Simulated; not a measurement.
# Be10PdAu (Au on 50 % of the Pd sites, one arrangement): spectral function in the small cell's zone, part 2 of 2

How much of the parent's band structure survives the second element in Be10PdAu (Au on 50 % of the Pd sites, one arrangement)? Spin–orbit coupling is left out of the bands unless a step names it.

DFT, PBEsol, plane-wave PAW, default files, scalar-relativistic (the session's first sound run).

So far. Step 3 (Effective bands): The largest force component on a free atom is 0.008 eV/Å, so the atoms are at rest for these settings too. At the Fermi level the DOS is 1.84 states/eV a cell.

The structure was built from a prototype and need not be the compound's stable phase.

## 4. With r²SCAN

This step: DFT, r2SCAN, plane-wave PAW, default files, scalar-relativistic.

The run is repeated with r²SCAN on the same cell, to see how much the levels hang on the functional.

The input, input.yaml:

```yaml
crystal:
  lattice:
    - [6.0515624772, 0.0, 0.0]
    - [0.0, 6.0515624772, 0.0]
    - [0.0, 0.0, 6.0515624772]
  atoms:
    - { symbol: Pd, position: [0.0, 0.0, 0.0] }
    - { symbol: Au, position: [0.5, 0.5, 0.0] }
    - { symbol: Au, position: [0.5, 0.0, 0.5] }
    - { symbol: Pd, position: [0.0, 0.5, 0.5] }
    - { symbol: Be, position: [0.3710734444, 0.3764963302, 0.3764963302] }
    - { symbol: Be, position: [0.8783618653, 0.8733536228, 0.3733536228] }
    - { symbol: Be, position: [0.8783618653, 0.3733536228, 0.8733536228] }
    - { symbol: Be, position: [0.3710734444, 0.8764963302, 0.8764963302] }
    - { symbol: Be, position: [0.3710734444, 0.6235036698, 0.6235036698] }
    - { symbol: Be, position: [0.8783618653, 0.1266463772, 0.6266463772] }
    - { symbol: Be, position: [0.8783618653, 0.6266463772, 0.1266463772] }
    - { symbol: Be, position: [0.3710734444, 0.1235036698, 0.1235036698] }
    - { symbol: Be, position: [0.6289265556, 0.6235036698, 0.3764963302] }
    - { symbol: Be, position: [0.1216381347, 0.1266463772, 0.3733536228] }
    - { symbol: Be, position: [0.1216381347, 0.6266463772, 0.8733536228] }
    - { symbol: Be, position: [0.6289265556, 0.1235036698, 0.8764963302] }
    - { symbol: Be, position: [0.6289265556, 0.3764963302, 0.6235036698] }
    - { symbol: Be, position: [0.1216381347, 0.8733536228, 0.6266463772] }
    - { symbol: Be, position: [0.1216381347, 0.3733536228, 0.1266463772] }
    - { symbol: Be, position: [0.6289265556, 0.8764963302, 0.1235036698] }
    - { symbol: Be, position: [0.7617609833, 0.75, 0.75] }
    - { symbol: Be, position: [0.2382390167, 0.25, 0.75] }
    - { symbol: Be, position: [0.2382390167, 0.75, 0.25] }
    - { symbol: Be, position: [0.7617609833, 0.25, 0.25] }
kpoints:
  mp_grid: { grid: [6, 6, 6] }
scf:
  occupations: { method: fermi_dirac, width: 0.05 }
  n_extra_bands: 25
hamiltonian:
  xc: r2scan
  pseudopotentials: { kind: paw }
output:
  forces: true
  stress: true
  eigenstates:
    kpoints:
      - [0.0, 0.0, 0.0]
      - [0.0, 0.0, -0.1]
      - [0.0, 0.0, -0.2]
      - [0.0, 0.0, -0.3]
      - [0.0, 0.0, -0.4]
      - [0.0, 0.0, -0.5]
      # [... 32 more points ...]
      - [0.25, 0.0, 0.0]
      - [0.125, 0.0, 0.0]
    e_range: [-9.0, 4.0]
    unfold: { supercell_matrix: [[-1, 1, 1], [1, -1, 1], [1, 1, -1]] }
```

Launch:

```bash
$ dft run input.yaml --threads 8 --pin off --max-ram 12288MiB --backend cpu --events-out ev --progress --plain --runs-dir out
```

Elapsed: 85 s, on 8 threads of Arm Neoverse N1, shared host; peak memory 1.9 GiB.

This step gave:

```
free energy             : -42170.5489 eV
energy at zero smearing : -42170.5412 eV
smearing term TS        : 0.01539 eV
Fermi energy            : 12.13 eV
pressure                : -1.022 GPa
```

A(k,E), total over k along the path and E. Zero: Fermi level.

Values in eV⁻¹, 12 rows by 16 columns, each cell a mean:
```
2.8 0.1 0.0 0.0 0.0 0.2 0.9 1.1 2.3 3.3 1.5 0.9 0.6 0.8 0.4 0.0
0.4 0.1 0.0 0.0 0.0 0.1 1.0 0.3 0.7 0.2 1.3 1.8 1.7 0.5 0.0 0.0
0.1 0.4 0.0 0.0 0.0 0.7 0.2 0.8 0.2 0.1 0.1 0.1 0.1 0.5 0.2 0.0
1.4 0.6 0.8 0.5 0.7 0.3 0.0 0.7 1.0 1.5 0.3 0.1 0.0 0.1 1.1 0.6
1.5 1.4 0.2 0.5 0.3 0.1 0.2 0.4 1.3 1.3 1.7 1.0 0.2 0.5 0.7 0.6
0.1 1.3 0.6 0.5 0.9 1.0 1.2 0.8 0.7 0.1 0.5 1.0 1.6 0.6 0.1 0.7
0.1 0.5 2.5 0.6 0.3 1.0 1.0 1.3 0.2 0.1 0.5 1.0 1.2 1.2 0.5 0.3
1.1 0.9 1.1 2.3 2.2 1.5 1.2 1.0 1.1 1.1 1.0 0.6 0.6 1.3 2.1 2.4
1.0 0.8 1.0 2.2 1.8 1.6 1.5 1.2 0.9 1.0 1.2 1.9 1.9 1.5 1.3 1.7
1.6 1.9 1.9 1.2 1.6 1.4 1.4 1.4 1.6 1.6 1.4 1.1 1.1 1.4 1.3 1.5
2.0 1.8 1.4 0.9 0.9 1.0 1.1 1.9 2.0 2.0 2.0 1.5 1.4 1.4 1.5 1.0
0.3 0.3 0.6 1.1 1.3 2.0 1.4 0.5 0.3 0.3 0.4 0.8 0.3 1.1 2.0 1.2
```
Columns: k along the path (Å⁻¹) from 0 to 4.66 (not evenly spaced); rows upwards: E (eV) from -8.7 to 2.90.

Peaks of A(k,E) at the labelled points: for each region the eleven nearest the zero at most, each over 6 % of that point's highest, and the highest may be left out; weight and spread sum the levels within three half widths or 0.3 eV, so near peaks share levels. Peaks of the spectral function, the first 40 of 60 rows:

| point | weight on | E (eV) | A (1/eV) | weight near the peak | rms spread of levels (eV) |
| --- | --- | --- | --- | --- | --- |
| Γ | total | -7.78 | 0.642 | 0.133 | 0 |
| Γ | total | -7.2 | 5.293 | 1.589 | 0 |
| Γ | total | -6.86 | 2.767 | 0.626 | - |
| Γ | total | -6.48 | 3.586 | 1.394 | 0.059 |
| Γ | total | -5.34 | 1.293 | 0.739 | 0.15 |
| Γ | total | -5 | 2.195 | 0.801 | 0.052 |
| Γ | total | -4.2 | 3.225 | 0.99 | 0 |
| Γ | total | -0.84 | 7.43 | 2.994 | 0.102 |
| Γ | total | 2.56 | 10.09 | 3.957 | 0.082 |
| X | total | -8.14 | 3.341 | 1 | - |
| X | total | -7.72 | 3.374 | 1 | 0 |
| X | total | -6.58 | 2.033 | 1 | 0.102 |
| X | total | -6.38 | 2.073 | 1 | 0.102 |
| X | total | -5.86 | 2.017 | 1 | 0.142 |
| X | total | -5.56 | 2.211 | 1 | 0.142 |
| X | total | -5.24 | 3.693 | 1 | - |
| X | total | -4.66 | 5.249 | 3 | 0.14 |
| X | total | -2.92 | 2.013 | 1 | 0.092 |
| X | total | -2.74 | 2.01 | 1 | 0.092 |
| X | total | -1 | 3.182 | 1 | 0 |
| U | total | -6.38 | 1.777 | 1.021 | 0.122 |
| U | total | -5.76 | 1.928 | 1.441 | 0.121 |
| U | total | -5.52 | 3.465 | 1.726 | 0.174 |
| U | total | -5.24 | 1.488 | 1.309 | 0.119 |
| U | total | -4.66 | 2.589 | 1.345 | 0.12 |
| U | total | -4.42 | 2.636 | 1.345 | 0.12 |
| U | total | -3.74 | 2.293 | 1.253 | 0.168 |
| U | total | -3.5 | 1.939 | 1.096 | 0.13 |
| U | total | -2.36 | 3.104 | 0.983 | 0.024 |
| U | total | 0.14 | 3.13 | 0.983 | 0 |
| K | total | -6.38 | 1.777 | 1.021 | 0.122 |
| K | total | -5.76 | 1.928 | 1.441 | 0.121 |
| K | total | -5.52 | 3.465 | 1.726 | 0.174 |
| K | total | -5.24 | 1.488 | 1.309 | 0.119 |
| K | total | -4.66 | 2.589 | 1.345 | 0.12 |
| K | total | -4.42 | 2.636 | 1.345 | 0.12 |
| K | total | -3.74 | 2.293 | 1.253 | 0.168 |
| K | total | -3.5 | 1.939 | 1.096 | 0.13 |
| K | total | -2.36 | 3.104 | 0.983 | 0.024 |
| K | total | 0.14 | 3.13 | 0.983 | 0 |

Levels are drawn here with a half width of 0.1 eV, so heights of A(k,E) don't compare between steps with other widths.

## 5. Summary of results

```yaml
least_gap_of_the_main_run_on_its_meshes_and_path: under 0.05 eV or none
weight_of_the_stored_levels_near_the_edges_6_ev_each_way_at_most_held_by_levels_of_under_half_a_state: 15 %, in 5.1 levels a point
strongest_listed_peak_within_13_ev_of_the_zero_at_1486p7_ev: 6.8 eV binding, mostly Au 5d
strongest_listed_peak_within_13_ev_of_the_zero_at_21p2_ev: 5.0 eV binding, mostly Pd 4d
au_5d_centre_of_the_filled_part: -6.39 eV (9.7 states an atom)
```

In words: In Be10PdAu (Au on 50 % of the Pd sites, one arrangement), 49 % of the unfolded weight of the stored levels near the edges (6 eV each way at most) lies in levels of weight 0.8 or more, which follow one band of the small cell, and 15 % in levels under 0.5; close or degenerate levels can share a band's weight without a visible splitting, and the cell has no clear gap on its mesh. At 21.2 eV the valence spectrum has its highest listed peaks within 10.8 eV at 5.0 eV (Pd 4d) and 6.8 eV (Au 5d). At 1486.7 eV the valence spectrum has its highest listed peaks within 12.5 eV at 5.0 eV (Pd 4d) and 6.8 eV (Au 5d). The shell named is the one with most of the intensity, cross sections included, not always the one with most states there. Semilocal functionals put filled localised shells such as Au 5d too near the top of the filled states. Spin–orbit coupling is left out, which matters for the heavy atoms here. Point labels of the unfolded spectra are those of the small cell's ideal zone; band tables of other cells use their own zones, and a strained cell shifts the points a little. One cell of 24 atoms and one direction of each star were sampled; over many such cells the split levels would merge into broadened bands.

[Logs are printed without paths, hosts, clocks, repeated set-up lines and the standing remarks that a program may print on its own settings, such as how far it seeks lower states.]

[Hosts, paths, dates, database ids (printed as entryN), source tags and the programs' standing remarks are cut or masked in the printed files.]

[Maps of the electrostatic potential energy from the program leave out the sawtooth potential of an applied field or a dipole correction, so their vacuum need not be flat; work functions include it.]
